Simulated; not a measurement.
# Thickness series of a ZrN/AlN/Mg junction, part 5 of 7

Wanted: T(E), the conductance and its decay constant for ZrN/AlN/Mg. The lower electrode is ZrN rock salt(111), the upper one Mg hcp(0001); the barrier is AlN wurtzite(0001) (whole bilayers). In the first transport cell, after relaxation, the nearest pair of electrode and barrier is N–Al at 2.61 Å, at a slant, at the lower face and Mg–N at 2.04 Å, along the normal, at the upper one. All share a net of side 3.191 Å, which strains the lower electrode by -1.9 %, the upper one by +0.0 % and the barrier by +1.9 %, against typed lattice constants near PBE's. The first steps treat the bulk electrodes alone.

PBE DFT, plane waves, PAW files (the session's first sound run).

So far, transmission at the Fermi level (a spin, zone mean): step 5 (the open system: T(E)) 3.7e-4; step 6 (conductance on a fine mesh, atomic planes in the barrier 4, gap between the …) 0.00929; step 7 (conductance, 34 atoms) 3.6e-4. Also channels of the lower lead: step 5 1.38; step 7 1.29.

### Step 8. Conductance, atomic planes in the barrier 12, gap between the electrodes 16.88 Å

Level of this step: PBE DFT, plane waves, PAW files; ballistic transmission by layer matching between semi-infinite leads.

System of this step: ZrN/AlN/Mg. The cell holds 38 atoms: 14 N, 7 Zr, 6 Al and 11 Mg. Cell: a = 3.191 Å, b = 3.191 Å, c = 75.272 Å, α = 90.0°, β = 90.0°, γ = 120.0°. Regions: left electrode, 15 atoms (8 N and 7 Zr); barrier, 12 atoms (6 N and 6 Al); right electrode, 11 atoms (11 Mg). Vacuum lies along c.

Barrier layers are added or taken out in the middle, and the relaxed faces stay.

Contents of input.yaml:

```yaml
crystal:
  lattice:
    - [3.191, 0.0, 0.0]
    - [-1.5955, 2.7634870635, 0.0]
    - [0.0, 0.0, 75.2716772649]
  atoms:
    - { symbol: "N", position: [0.66666667, 0.33333333, 0.0929964663] }
    - { symbol: Zr, position: [0.0, 0.0, 0.1108796353] }
    - { symbol: "N", position: [0.33333333, 0.66666667, 0.1287628043] }
    - { symbol: Zr, position: [0.66666667, 0.33333333, 0.1466459732] }
    - { symbol: "N", position: [0.0, 0.0, 0.1645291422] }
    - { symbol: Zr, position: [0.33333333, 0.66666667, 0.1824123112] }
    - { symbol: "N", position: [0.66666667, 0.33333333, 0.2002954801] }
    - { symbol: Zr, position: [0.0, 0.0, 0.2181786491] }
    - { symbol: "N", position: [0.33333333, 0.66666667, 0.2360618181] }
    - { symbol: Zr, position: [0.66666667, 0.33333333, 0.253944987] }
    - { symbol: "N", position: [0.0, 0.0, 0.271828156] }
    - { symbol: Zr, position: [0.33333333, 0.66666667, 0.289711325] }
    - { symbol: "N", position: [0.66666667, 0.33333333, 0.3075944939] }
    - { symbol: Zr, position: [0.0, 0.0, 0.3254776629] }
    - { symbol: "N", position: [0.33333333, 0.66666667, 0.3408002579] }
    - { symbol: "N", position: [0.66666667, 0.33333333, 0.3730763018] }
    - { symbol: Al, position: [0.0, 0.0, 0.3653086831] }
    - { symbol: "N", position: [0.0, 0.0, 0.4061264205] }
    - { symbol: Al, position: [0.66666667, 0.33333333, 0.3984658419] }
    - { symbol: "N", position: [0.66666667, 0.33333333, 0.4390929765] }
    - { symbol: Al, position: [0.0, 0.0, 0.431504188] }
    - { symbol: "N", position: [0.0, 0.0, 0.472039836] }
    - { symbol: Al, position: [0.66666667, 0.33333333, 0.4643792575] }
    - { symbol: "N", position: [0.66666667, 0.33333333, 0.5050063921] }
    - { symbol: Al, position: [0.0, 0.0, 0.4974176036] }
    - { symbol: "N", position: [0.0, 0.0, 0.5379532516] }
    - { symbol: Al, position: [0.66666667, 0.33333333, 0.5304189239] }
    - { symbol: Mg, position: [0.0, 0.0, 0.5651098216] }
    - { symbol: Mg, position: [0.66666667, 0.33333333, 0.5979872003] }
    - { symbol: Mg, position: [0.0, 0.0, 0.6323223484] }
    - { symbol: Mg, position: [0.66666667, 0.33333333, 0.6666574966] }
    - { symbol: Mg, position: [0.0, 0.0, 0.7009926447] }
    - { symbol: Mg, position: [0.66666667, 0.33333333, 0.7353277929] }
    - { symbol: Mg, position: [0.0, 0.0, 0.769662941] }
    - { symbol: Mg, position: [0.66666667, 0.33333333, 0.8039980892] }
    - { symbol: Mg, position: [0.0, 0.0, 0.8383332374] }
    - { symbol: Mg, position: [0.66666667, 0.33333333, 0.8726683855] }
    - { symbol: Mg, position: [0.0, 0.0, 0.9070035337] }
kpoints:
  mp_grid: { grid: [12, 12, 1] }
scf:
  occupations: { method: fermi_dirac, width: 0.1 }
  max_iter: 150
hamiltonian:
  xc: pbe
output:
  transmission:
    kmesh: [30, 30]
    e_range: [-0.26, 0.27]
    de: 0.0375
    leads: [[6, 8], [32, 34]]
```

Run with:

```
$ dft run input.yaml --threads 4 --pin off --max-ram 12288MiB --backend cpu --events-out ev --progress --plain --runs-dir out
```

Numbers of over 12 decimals in the logs are rounded to 6 here.

What it wrote:

```text
[...]
Crystal: 38 atoms, lattice volume = 663.767 Å³
Basis set: ecut = 420 eV, 13115 PW (Γ)
Bands: 179, of which v1, the nominal top of the filled ones, is band 141 counted from 1 (140 counted from 0)
Symmetry: 6 space group operations
[...]
k-points: 19 of 144 (time reversal used)
[...]
channels       : 1.286667e0 a spin
[...]
slowest decay  : 0.1623 /Å at (0.3333, 0.3000)
[...]
filled         : 43.6 meV under the level at which it is neutral
    channels       : 8.877778e-1 a spin
[...]
slowest decay  : 0.0141 /Å at (0.3000, 0.0000)
  junction   : crystal 0 to crystal 1, 16.26 to 53.36 Å
    transmission   : 1.924622e-5 a spin
[...]
resistance     : 5.8771e1 Ω µm² beyond half of each lead's own
[key lines of the parts left out:]
SCF converged after 13 iterations
Free energy (F): -59086.898389 eV
Fermi energy:    7.267687 eV
```

Elapsed: 5 min, on 4 threads of Arm Neoverse V1, shared host; peak memory 3.4 GiB.

One spin. Transmission, zone mean against energy, zero at the Fermi level:

```
energy (eV)  transmission, zone mean
     -0.260                   2.6e-5
     -0.223                   2.6e-5
     -0.185                   2.6e-5
     -0.147                   2.4e-5
     -0.110                   2.3e-5
     -0.072                   2.2e-5
     -0.035                   2.0e-5
      0.003                   1.9e-5
      0.040                   1.8e-5
      0.077                   1.7e-5
      0.115                   1.6e-5
      0.152                   1.6e-5
      0.190                   1.5e-5
      0.228                   1.4e-5
      0.265                   1.4e-5
```

G = 1.7e10 S/m² (1/G = 58.8 Ω µm²), 0.053 times the step before of this kind. The largest error estimate is 16 %, from the leads' potential steps. In the worse lead the potential repeats within 61 meV, which the program flags as too much for a lead, so G carries that doubt.

### Step 9. Conductance on a fine mesh, atomic planes in the barrier 16, gap between the electrodes 21.85 Å

System of this step: ZrN/AlN/Mg. The cell holds 42 atoms: 16 N, 7 Zr, 8 Al and 11 Mg. Its edges and angles: a = 3.191 Å, b = 3.191 Å, c = 80.233 Å, α = 90.0°, β = 90.0°, γ = 120.0°. Regions: left electrode, 15 atoms (8 N and 7 Zr); barrier, 16 atoms (8 N and 8 Al); right electrode, 11 atoms (11 Mg). Vacuum lies along c.

Barrier layers are added or taken out in the middle, and the relaxed faces stay.

Contents of input.yaml:

```yaml
crystal:
  lattice:
    - [3.191, 0.0, 0.0]
    - [-1.5955, 2.7634870635, 0.0]
    - [0.0, 0.0, 80.2330906105]
  atoms:
    - { symbol: "N", position: [0.66666667, 0.33333333, 0.0872457978] }
    - { symbol: Zr, position: [0.0, 0.0, 0.1040231164] }
    - { symbol: "N", position: [0.33333333, 0.66666667, 0.120800435] }
    - { symbol: Zr, position: [0.66666667, 0.33333333, 0.1375777536] }
    - { symbol: "N", position: [0.0, 0.0, 0.1543550722] }
    - { symbol: Zr, position: [0.33333333, 0.66666667, 0.1711323908] }
    - { symbol: "N", position: [0.66666667, 0.33333333, 0.1879097094] }
    - { symbol: Zr, position: [0.0, 0.0, 0.204687028] }
    - { symbol: "N", position: [0.33333333, 0.66666667, 0.2214643465] }
    - { symbol: Zr, position: [0.66666667, 0.33333333, 0.2382416651] }
    - { symbol: "N", position: [0.0, 0.0, 0.2550189837] }
    - { symbol: Zr, position: [0.33333333, 0.66666667, 0.2717963023] }
    - { symbol: "N", position: [0.66666667, 0.33333333, 0.2885736209] }
    - { symbol: Zr, position: [0.0, 0.0, 0.3053509395] }
    - { symbol: "N", position: [0.33333333, 0.66666667, 0.3197260236] }
    - { symbol: "N", position: [0.66666667, 0.33333333, 0.3500061978] }
    - { symbol: Al, position: [0.0, 0.0, 0.3427189092] }
    - { symbol: "N", position: [0.0, 0.0, 0.3810125799] }
    - { symbol: Al, position: [0.66666667, 0.33333333, 0.3738257123] }
    - { symbol: "N", position: [0.66666667, 0.33333333, 0.4119405668] }
    - { symbol: Al, position: [0.0, 0.0, 0.4048210499] }
    - { symbol: "N", position: [0.0, 0.0, 0.442850075] }
    - { symbol: Al, position: [0.66666667, 0.33333333, 0.4356632074] }
    - { symbol: "N", position: [0.66666667, 0.33333333, 0.4737780618] }
    - { symbol: Al, position: [0.0, 0.0, 0.466658545] }
    - { symbol: "N", position: [0.0, 0.0, 0.5046875701] }
    - { symbol: Al, position: [0.66666667, 0.33333333, 0.4975007025] }
    - { symbol: "N", position: [0.66666667, 0.33333333, 0.5356155569] }
    - { symbol: Al, position: [0.0, 0.0, 0.52849604] }
    - { symbol: "N", position: [0.0, 0.0, 0.5665250652] }
    - { symbol: Al, position: [0.66666667, 0.33333333, 0.5594566414] }
    - { symbol: Mg, position: [0.0, 0.0, 0.5920023408] }
    - { symbol: Mg, position: [0.66666667, 0.33333333, 0.6228466648] }
    - { symbol: Mg, position: [0.0, 0.0, 0.6550586134] }
    - { symbol: Mg, position: [0.66666667, 0.33333333, 0.687270562] }
    - { symbol: Mg, position: [0.0, 0.0, 0.7194825106] }
    - { symbol: Mg, position: [0.66666667, 0.33333333, 0.7516944592] }
    - { symbol: Mg, position: [0.0, 0.0, 0.7839064078] }
    - { symbol: Mg, position: [0.66666667, 0.33333333, 0.8161183564] }
    - { symbol: Mg, position: [0.0, 0.0, 0.848330305] }
    - { symbol: Mg, position: [0.66666667, 0.33333333, 0.8805422536] }
    - { symbol: Mg, position: [0.0, 0.0, 0.9127542022] }
kpoints:
  mp_grid: { grid: [12, 12, 1] }
scf:
  occupations: { method: fermi_dirac, width: 0.1 }
  max_iter: 150
hamiltonian:
  xc: pbe
output:
  transmission:
    kmesh: [30, 30]
    e_range: [-0.26, 0.27]
    de: 0.0375
    leads: [[6, 8], [36, 38]]
```

What it wrote:

```text
[...]
Crystal: 42 atoms, lattice volume = 707.518 Å³
Basis set: ecut = 420 eV, 13949 PW (Γ)
Bands: 191, of which v1, the nominal top of the filled ones, is band 149 counted from 1 (148 counted from 0)
Symmetry: 6 space group operations
[...]
k-points: 19 of 144 (time reversal used)
[...]
channels       : 1.286667e0 a spin
[...]
slowest decay  : 0.1623 /Å at (0.3333, 0.3000)
[...]
filled         : 43.3 meV under the level at which it is neutral
    channels       : 8.877778e-1 a spin
[...]
slowest decay  : 0.0141 /Å at (0.3000, 0.0000)
  junction   : crystal 0 to crystal 1, 16.26 to 57.13 Å
    transmission   : 1.366001e-6 a spin
[...]
resistance     : 8.2252e2 Ω µm² beyond half of each lead's own
[key lines of the parts left out:]
SCF converged after 13 iterations
Free energy (F): -60935.361298 eV
Fermi energy:    7.308835 eV
```

Wall time 5.8 min (4 threads); peak memory 3.7 GiB.

One spin. The transmission, zone mean by energy, zero at the Fermi level:

```
energy (eV)  transmission, zone mean
     -0.260                   2.4e-6
     -0.223                   2.3e-6
     -0.185                   2.1e-6
     -0.147                   1.9e-6
     -0.110                   1.8e-6
     -0.072                   1.6e-6
     -0.035                   1.5e-6
      0.003                   1.4e-6
      0.040                   1.3e-6
      0.077                   1.2e-6
      0.115                   1.1e-6
      0.152                   1.0e-6
      0.190                   9.6e-7
      0.228                   9.0e-7
      0.265                   8.5e-7
```

G = 1.2e9 S/m² (1/G = 823 Ω µm²), 0.071 times the step before of this kind. The largest error estimate is 18 %, from the leads' potential steps. In the worse lead the potential repeats within 61 meV, which the program flags as too much for a lead, so G carries that doubt.

### Step 10. Side by side

Times are for 4 threads of Arm Neoverse V1, shared host. Results by setting:

```
no.  gap between the electrodes (Å)  junction conductance (S/m²)  resistance-area product beyond the leads (Ω um²)     time  memory (GiB)
  1                            6.96                      8.10e12                                            0.1224  3.5 min           2.6
  2                           11.92                      3.20e11                                             3.127  3.9 min           3.0
  3                           16.88                      1.70e10                                             58.77    5 min           3.4
  4                           21.85                       1.22e9                                             822.5  5.8 min           3.7
```

The runs together. Transmission, zone mean against energy, zero at the Fermi level:

```
energy (eV)     6.96   11.92   16.88   21.85
     -0.260  0.00806  4.0e-4  2.6e-5  2.4e-6
     -0.223  0.00835  4.1e-4  2.6e-5  2.3e-6
     -0.185  0.00859  4.2e-4  2.6e-5  2.1e-6
     -0.147  0.00887  4.0e-4  2.4e-5  1.9e-6
     -0.110  0.00902  4.0e-4  2.3e-5  1.8e-6
     -0.072  0.00901  3.8e-4  2.2e-5  1.6e-6
     -0.035  0.00906  3.7e-4  2.0e-5  1.5e-6
      0.003  0.00929  3.6e-4  1.9e-5  1.4e-6
      0.040  0.00935  3.5e-4  1.8e-5  1.3e-6
      0.077  0.00923  3.4e-4  1.7e-5  1.2e-6
      0.115  0.00914  3.3e-4  1.6e-5  1.1e-6
      0.152  0.00917  3.2e-4  1.6e-5  1.0e-6
      0.190  0.00928  3.1e-4  1.5e-5  9.6e-7
      0.228  0.00897  3.0e-4  1.4e-5  9.0e-7
      0.265  0.00881  2.9e-4  1.4e-5  8.5e-7
```

### Step 11. Decay with thickness

This step: Fit of the logarithm of the conductance against the barrier's thickness, from PBE DFT, plane waves, PAW files.

No new run: the logarithm is fitted against the thickness.

Numbers from this step:

| Item | Value |
| --- | --- |
| decay constant of the conductance | 0.59 Å⁻¹ |
| r.m.s. misfit of ln G | 0.15 |

From the end points alone, β = ln(8.1e+12 / 1.22e+09) / 14.89 Å = 8.80 / 14.89 Å = 0.59 Å⁻¹.

(Continued in part 6 of 7.)

[Logs are printed without paths, hosts, clocks, repeated set-up lines and the standing remarks that a program may print on its own settings, such as how far it seeks lower states.]

[Hosts, paths, dates, database ids (printed as entryN), source tags and the programs' standing remarks are cut or masked in the printed files.]
